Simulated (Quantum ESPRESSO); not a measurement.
# Band extrema and thermoelectric coefficients of CsLiH2 (invented, alpha-NaFeO2 type), part 2 of 6

How do electrons and holes move in CsLiH2 (invented, alpha-NaFeO2 type)? Find the band edges, their curvature and the transport coefficients against doping.

Quantum ESPRESSO 7.5; DFT PBEsol, scalar-relativistic, plane waves, GBRV ultrasoft pseudopotentials.

So far, gap on the ground-state mesh (eV): step 2 (a first look on a coarse mesh) 1.59.

**3. Relaxation**

Band edges move by tens of meV for each per cent of volume, so cell and ions are relaxed before anything is read from the bands.

relax.in reads:

```
&CONTROL
  calculation   = 'vc-relax'
  prefix        = 'x'
  outdir        = './tmp'
  pseudo_dir    = './pseudo'
  tprnfor       = .true.
  tstress       = .true.
  forc_conv_thr = 2.0d-05
  etot_conv_thr = 1.0d-07
  nstep         = 40
/
&SYSTEM
  ibrav       = 0
  nat         = 4
  ntyp        = 3
  ecutwfc     = 45.0
  ecutrho     = 270.0
  occupations = 'fixed'
  nbnd        = 9
/
&ELECTRONS
  conv_thr         = 1.0d-11
  mixing_beta      = 0.7
  electron_maxstep = 100
/
&IONS
/
&CELL
  press_conv_thr = 0.1
/
ATOMIC_SPECIES
 Li      6.9400  Li.upf
 Cs    132.9055  Cs.upf
 H       1.0080  H.upf
CELL_PARAMETERS angstrom
     1.849084122    1.067569216    6.039084000
    -1.849084122    1.067569216    6.039084000
     0.000000000   -2.135138431    6.039084000
ATOMIC_POSITIONS crystal
 Li     0.000000000   0.000000000   0.000000000
 Cs     0.500000000   0.500000000   0.500000000
 H      0.250000000   0.250000000   0.250000000
 H      0.750000000   0.750000000   0.750000000
K_POINTS automatic
 9 9 9 0 0 0
```

Command:

```bash
$ OMP_NUM_THREADS=1 mpirun -n 4 pw.x -nk 4 -in relax.in > relax.out
```

The program printed:

```text
[banner, memory and clock lines left out]
Program PWSCF v.7.5

     Message from routine setup:
     using ibrav=0 with symmetry is DISCOURAGED, use correct ibrav instead

     G-vector sticks info

     bravais-lattice index     =            0
     lattice parameter (alat)  =      12.1045  a.u.
     unit-cell volume          =     482.6937 (a.u.)^3
     number of atoms/cell      =            4
     number of atomic types    =            3
     number of electrons       =        14.00
     number of Kohn-Sham states=            9
     kinetic-energy cutoff     =      45.0000  Ry
     charge density cutoff     =     270.0000  Ry
     scf convergence threshold =      1.0E-11
     mixing beta               =       0.7000
     number of iterations used =            8  plain     mixing
     energy convergence thresh.=      1.0E-07
     force convergence thresh. =      2.0E-05
     press convergence thresh. =      1.0E-01
     Exchange-correlation= SLA  PW   PSX  PSC
                           (   1   4  10   8   0   0   0)
     nstep                     =           40

     celldm(1)=  12.104482  celldm(2)=   0.000000  celldm(3)=   0.000000
     celldm(4)=   0.000000  celldm(5)=   0.000000  celldm(6)=   0.000000

     crystal axes: (cart. coord. in units of alat)
               a(1) = (   0.288675   0.166667   0.942809 )
               a(2) = (  -0.288675   0.166667   0.942809 )
               a(3) = (   0.000000  -0.333333   0.942809 )

     reciprocal axes: (cart. coord. in units 2 pi/alat)
               b(1) = (  1.732051  1.000000  0.353553 )
               b(2) = ( -1.732051  1.000000  0.353553 )
               b(3) = (  0.000000 -2.000000  0.353553 )

     PseudoPot. # 1 for Li read from file:
     ./pseudo/Li.upf
     Pseudo is Ultrasoft, Zval =  3.0
     Using radial grid of  751 points,  5 beta functions with:
                l(1) =   0
                l(2) =   0
                l(3) =   0
                l(4) =   1
                l(5) =   1
     Q(r) pseudized with 10 coefficients,  rinner =    1.150   1.150   1.150

     PseudoPot. # 2 for Cs read from file:
     ./pseudo/Cs.upf
     Pseudo is Ultrasoft + core correction, Zval =  9.0
     Using radial grid of  905 points,  6 beta functions with:
                l(1) =   0
                l(2) =   0
                l(3) =   1
                l(4) =   1
                l(5) =   2
                l(6) =   2
     Q(r) pseudized with  6 coefficients,  rinner =    1.500   1.500   1.500
                                                       1.500   1.500

     PseudoPot. # 3 for H  read from file:
     ./pseudo/H.upf
     Pseudo is Ultrasoft, Zval =  1.0
     Using radial grid of  615 points,  2 beta functions with:
                l(1) =   0
                l(2) =   0
     Q(r) pseudized with  8 coefficients,  rinner =    0.700

     atomic species   valence    mass     pseudopotential
     Li                3.00     6.94000     Li( 1.00)
     Cs                9.00   132.90550     Cs( 1.00)
     H                 1.00     1.00800     H ( 1.00)

     12 Sym. Ops., with inversion, found

   Cartesian axes

     site n.     atom                  positions (alat units)
         1        Li     tau(   1) = (   0.0000000   0.0000000   0.0000000  )
         2        Cs     tau(   2) = (   0.0000000   0.0000000   1.4142136  )
         3        H      tau(   3) = (   0.0000000   0.0000000   0.7071068  )
         4        H      tau(   4) = (   0.0000000   0.0000000   2.1213204  )

     number of k points=    85
                       cart. coord. in units 2pi/alat
        k(    1) = (   0.0000000   0.0000000   0.0000000), wk =   0.0027435
        k(    2) = (   0.0000000  -0.2222222   0.0392837), wk =   0.0164609
        k(    3) = (   0.0000000  -0.4444445   0.0785674), wk =   0.0164609
        k(    4) = (   0.0000000  -0.6666667   0.1178511), wk =   0.0164609
        k(    5) = (   0.0000000  -0.8888890   0.1571348), wk =   0.0164609
        k(    6) = (  -0.1924501  -0.1111111   0.0785674), wk =   0.0164609
        k(    7) = (  -0.1924501  -0.3333334   0.1178511), wk =   0.0329218
        k(    8) = (  -0.1924501  -0.5555556   0.1571348), wk =   0.0329218
        k(    9) = (  -0.1924501  -0.7777778   0.1964185), wk =   0.0329218
        k(   10) = (  -0.1924501   1.0000001  -0.1178511), wk =   0.0329218
        k(   11) = (  -0.1924501   0.7777778  -0.0785674), wk =   0.0329218
        k(   12) = (  -0.1924501   0.5555556  -0.0392837), wk =   0.0329218
        k(   13) = (  -0.1924501   0.3333334  -0.0000000), wk =   0.0164609
        k(   14) = (  -0.3849002  -0.2222222   0.1571348), wk =   0.0164609
        k(   15) = (  -0.3849002  -0.4444445   0.1964185), wk =   0.0329218
        k(   16) = (  -0.3849002  -0.6666667   0.2357023), wk =   0.0329218
[...]
Dense  grid:    36215 G-vectors     FFT dimensions: (  64,  64,  64)

     Smooth grid:    19705 G-vectors     FFT dimensions: (  54,  54,  54)

     Initial potential from superposition of free atoms

     starting charge      13.5114, renormalised to      14.0000
     Starting wfcs are   20 randomized atomic wfcs

     per-process dynamical memory:    54.5 Mb

     Self-consistent Calculation

     iteration #  1     ecut=    45.00 Ry     beta= 0.70
     Davidson diagonalization with overlap
     ethr =  1.00E-02,  avg # of iterations =  2.1

     total energy              =     -79.44915059 Ry
     estimated scf accuracy    <       0.32914909 Ry

     iteration #  2     ecut=    45.00 Ry     beta= 0.70
     Davidson diagonalization with overlap
     ethr =  2.35E-03,  avg # of iterations =  2.2

     total energy              =     -79.53190859 Ry
     estimated scf accuracy    <       0.01176711 Ry

     iteration #  3     ecut=    45.00 Ry     beta= 0.70
     Davidson diagonalization with overlap
     ethr =  8.41E-05,  avg # of iterations =  6.1

     total energy              =     -79.53494774 Ry
     estimated scf accuracy    <       0.00086342 Ry

     iteration #  4     ecut=    45.00 Ry     beta= 0.70
     Davidson diagonalization with overlap
     ethr =  6.17E-06,  avg # of iterations =  6.0

     total energy              =     -79.53519772 Ry
     estimated scf accuracy    <       0.00005320 Ry

     iteration #  5     ecut=    45.00 Ry     beta= 0.70
     Davidson diagonalization with overlap
     ethr =  3.80E-07,  avg # of iterations =  4.8

     total energy              =     -79.53521266 Ry
     estimated scf accuracy    <       0.00000991 Ry

     iteration #  6     ecut=    45.00 Ry     beta= 0.70
     Davidson diagonalization with overlap
     ethr =  7.08E-08,  avg # of iterations =  4.4

[...]
c_bands:  1 eigenvalues not converged
     c_bands:  1 eigenvalues not converged
     c_bands:  1 eigenvalues not converged
     c_bands:  1 eigenvalues not converged
     c_bands:  2 eigenvalues not converged
     c_bands:  1 eigenvalues not converged
     c_bands:  1 eigenvalues not converged
     c_bands:  1 eigenvalues not converged
     c_bands:  1 eigenvalues not converged
     c_bands:  2 eigenvalues not converged
     c_bands:  1 eigenvalues not converged
     c_bands:  1 eigenvalues not converged
     c_bands:  1 eigenvalues not converged
[...]
c_bands:  1 eigenvalues not converged
[...]
total energy              =     -79.58563523 Ry
[...]
iteration #  8     ecut=    45.00 Ry     beta= 0.70
     Davidson diagonalization with overlap
     ethr =  2.82E-09,  avg # of iterations =  2.1

     total energy              =     -79.58563534 Ry
     estimated scf accuracy    <       0.00000003 Ry

     iteration #  9     ecut=    45.00 Ry     beta= 0.70
     Davidson diagonalization with overlap
     ethr =  1.90E-10,  avg # of iterations =  5.8

     total energy              =     -79.58563535 Ry
     estimated scf accuracy    <          4.3E-09 Ry

     iteration # 10     ecut=    45.00 Ry     beta= 0.70
     Davidson diagonalization with overlap
     ethr =  3.10E-11,  avg # of iterations =  3.4

     total energy              =     -79.58563535 Ry
     estimated scf accuracy    <          1.1E-09 Ry

     iteration # 11     ecut=    45.00 Ry     beta= 0.70
     Davidson diagonalization with overlap
     ethr =  7.73E-12,  avg # of iterations =  3.9

     total energy              =     -79.58563535 Ry
     estimated scf accuracy    <          9.1E-11 Ry

     iteration # 12     ecut=    45.00 Ry     beta= 0.70
     Davidson diagonalization with overlap
     ethr =  6.51E-13,  avg # of iterations =  4.5

     total energy              =     -79.58563535 Ry
     estimated scf accuracy    <          1.8E-12 Ry

     iteration # 13     ecut=    45.00 Ry     beta= 0.70
     Davidson diagonalization with overlap
     ethr =  1.00E-13,  avg # of iterations =  4.0

     total energy              =     -79.58563535 Ry
     estimated scf accuracy    <          6.3E-13 Ry

     iteration # 14     ecut=    45.00 Ry     beta= 0.70
     Davidson diagonalization with overlap
     ethr =  1.00E-13,  avg # of iterations =  1.0

     total energy              =     -79.58563535 Ry
     estimated scf accuracy    <          3.2E-13 Ry

     iteration # 15     ecut=    45.00 Ry     beta= 0.70
     Davidson diagonalization with overlap
     ethr =  1.00E-13,  avg # of iterations =  1.0

     End of self-consistent calculation

          k = 0.0000 0.0000 0.0000 (  2449 PWs)   bands (ev):

[...]
k =-0.3953 0.9128-0.0373 (  2461 PWs)   bands (ev):

[...]
k =-0.3953 0.6846-0.0000 (  2447 PWs)   bands (ev):

[...]
k =-0.5929 1.2552-0.0373 (  2458 PWs)   bands (ev):

[...]
k =-0.5929 1.0269-0.0000 (  2463 PWs)   bands (ev):

[...]
k =-0.7905 1.3693-0.0000 (  2454 PWs)   bands (ev):

[...]
k = 0.0000 0.4564 0.0373 (  2455 PWs)   bands (ev):

[...]
k =-0.1976 1.2552-0.0373 (  2447 PWs)   bands (ev):

[...]
k =-0.1976 1.0269-0.0000 (  2448 PWs)   bands (ev):

[...]
k =-0.3953 1.3693-0.0000 (  2451 PWs)   bands (ev):

[...]
k = 0.7905 0.4564-0.1867 (  2448 PWs)   bands (ev):

[...]
k = 0.7905 0.2282-0.1494 (  2455 PWs)   bands (ev):

[...]
k = 0.5929 0.3423-0.1120 (  2462 PWs)   bands (ev):

[...]
k =-0.0000-0.4564 0.2988 (  2454 PWs)   bands (ev):

[...]
k = 0.0000 1.3693-0.0000 (  2453 PWs)   bands (ev):

[...]
k = 0.0000 1.1410 0.0373 (  2454 PWs)   bands (ev):

[...]
k = 0.0000 0.9128 0.0747 (  2455 PWs)   bands (ev):

[...]
k =-0.1976-0.1141 0.2988 (  2465 PWs)   bands (ev):

[...]
k =-0.1976-0.3423 0.3361 (  2459 PWs)   bands (ev):

[...]
k =-0.1976 1.4834 0.0373 (  2442 PWs)   bands (ev):

[...]
k =-0.1976 1.2552 0.0747 (  2448 PWs)   bands (ev):

[...]
k =-0.1976 1.0269 0.1120 (  2452 PWs)   bands (ev):

[...]
k =-0.3953-0.2282 0.3735 (  2447 PWs)   bands (ev):

[...]
k =-0.3953 1.5975 0.0747 (  2446 PWs)   bands (ev):

[...]
k =-0.3953 1.3693 0.1120 (  2459 PWs)   bands (ev):

[...]
k =-0.3953 1.1410 0.1494 (  2455 PWs)   bands (ev):

[...]
k = 1.1858 0.6846-0.2241 (  2444 PWs)   bands (ev):

[...]
k = 1.1858 0.4564-0.1867 (  2451 PWs)   bands (ev):

[...]
k = 0.9882 0.5705-0.1494 (  2454 PWs)   bands (ev):

[...]
k =-0.0000-0.0000 0.3361 (  2453 PWs)   bands (ev):

[...]
k =-0.0000-0.2282 0.3735 (  2458 PWs)   bands (ev):

[...]
k = 0.0000 1.5975 0.0747 (  2456 PWs)   bands (ev):

   -40.9718 -18.3153  -5.1642  -5.1142  -4.0332   1.6175   2.9466   6.7200
     8.3743

          k = 0.0000 1.3693 0.1120 (  2443 PWs)   bands (ev):

   -40.9712 -18.1257  -6.1089  -4.8284  -4.2680   1.8068   3.3610   5.9543
     7.1886

          k =-0.1976-0.1141 0.4108 (  2456 PWs)   bands (ev):

   -40.9723 -18.4716  -5.3458  -4.1763  -3.8112   1.4639   2.4981   6.9199
     8.3234

          k =-0.1976 1.7116 0.1120 (  2450 PWs)   bands (ev):

   -40.9719 -18.3636  -5.1912  -4.8427  -4.0213   1.6643   2.7184   7.5918
     7.6644

          k =-0.1976 1.4834 0.1494 (  2442 PWs)   bands (ev):

   -40.9714 -18.1894  -5.7078  -4.9304  -4.3554   1.8285   3.1671   6.7930
     7.8259

          k = 1.3834 0.7987-0.1867 (  2439 PWs)   bands (ev):

   -40.9718 -18.3153  -5.1668  -5.1159  -4.0334   1.7388   2.8004   6.7868
     8.3889

          k =-0.0000-0.0000 0.4482 (  2492 PWs)   bands (ev):

   -40.9725 -18.5309  -5.4338  -3.7186  -3.7186   1.4810   2.1980   6.4703
     9.1077

          k = 0.0000 1.8257 0.1494 (  2464 PWs)   bands (ev):

   -40.9723 -18.4716  -5.3500  -4.1762  -3.8111   1.6146   2.3320   6.9358
     8.3313

     highest occupied, lowest unoccupied level (ev):     3.6556    5.3943

!    total energy              =     -79.58563535 Ry
     estimated scf accuracy    <          2.6E-15 Ry

     The total energy is the sum of the following terms:
     one-electron contribution =     -13.72405741 Ry
     hartree contribution      =       9.57430244 Ry
     xc contribution           =     -34.75585239 Ry
     ewald contribution        =     -40.68002799 Ry

     convergence has been achieved in  15 iterations

     Forces acting on atoms (cartesian axes, Ry/au):

     atom    1 type  1   force =     0.00000000    0.00000000    0.00000000
     atom    2 type  2   force =     0.00000000    0.00000000    0.00000000
     atom    3 type  3   force =     0.00000000   -0.00000000    0.00000036
     atom    4 type  3   force =     0.00000000    0.00000000   -0.00000036

     Total force =     0.000001     Total SCF correction =     0.000000

     Computing stress (Cartesian axis) and pressure

          total   stress  (Ry/bohr**3)                   (kbar)     P=       -0.00
   0.00000000   0.00000000   0.00000000            0.00        0.00        0.00
   0.00000000   0.00000000  -0.00000000            0.00        0.00       -0.00
  -0.00000000  -0.00000000  -0.00000004           -0.00       -0.00       -0.01

     XML data file, charge density, pseudopotentials, collected wavefunctions
```

Wall time 11 min (4 MPI ranks of Arm Neoverse V1, shared host); peak memory 0.15 GiB.

The steps of the relaxation:

```tsv
step	energy less that of the first step (eV)	largest force (eV/Å)	volume (Å³)
1	0.0000	1.3724	71.53
2	-0.1054	1.2430	72.87
3	-0.2050	1.1100	74.21
4	-0.3279	0.9251	75.99
5	-0.4633	0.6716	78.31
6	-0.5759	0.3337	81.21
7	-0.6050	0.1348	82.38
8	-0.6155	0.0768	81.95
9	-0.6322	0.0220	80.62
10	-0.6611	0.0495	77.21
11	-0.6815	0.0886	71.77
12	-0.6849	0.0344	71.51
13	-0.6857	0.0081	71.34
14	-0.6857	0.0083	71.35
15	-0.6858	0.0080	71.35
16	-0.6858	0.0073	71.35
17	-0.6858	0.0062	71.35
18	-0.6859	0.0046	71.35
19	-0.6860	0.0022	71.34
20	-0.6860	0.0000	71.34
21	-0.6860	0.0000	71.34
22	-0.6860	0.0000	71.34
```

```tsv
conventional cell, symmetrised	before	after	change
a (Å)	3.698	3.601	-2.6 %
b (Å)	3.698	3.601	-2.6 %
c (Å)	18.117	19.056	+5.2 %
volume (Å³/atom)	17.88	17.83	-0.3 %
```

The atoms that moved most (Å, as changes of fractional coordinates times the final cell):

```tsv
atom	dx	dy	dz	length
H3	0.000	0.000	0.479	0.479
H4	0.000	0.000	-0.479	0.479
```

Final coordinates:

```xyz
4
Lattice="1.8006 1.0396 6.3521 -1.8006 1.0396 6.3521 0.0000 -2.0791 6.3521" Properties=species:S:1:pos:R:3 pbc="T T T"
Li    0.0000    0.0000    0.0000
Cs    0.0000    0.0000    9.5282
H     0.0000    0.0000    5.2436
H     0.0000    0.0000   13.8128
```

This step gave:

```yaml
free_energy: -1082.8177 eV
energy_per_atom: -270.7044 eV
volume_per_atom: 17.83 Å³
pressure: -3.33e-4 GPa
gap_on_the_ground_state_mesh: 1.739 eV
```

The cell shrank by 0.3 % in volume. From the first step to the last the energy fell by 0.686 eV, and the largest move was 0.48 Å (H3 and 1 other atom alike).

(Part 2 of 6 ends here.)

[Launcher and loader lines and one remark on files are left out of these logs.]

[Logs are printed without paths, hosts, clocks, repeated set-up lines and the standing remarks that a program may print on its own settings, such as how far it seeks lower states.]

[Hosts, paths, dates, database ids (printed as entryN), source tags and the programs' standing remarks are cut or masked in the printed files.]
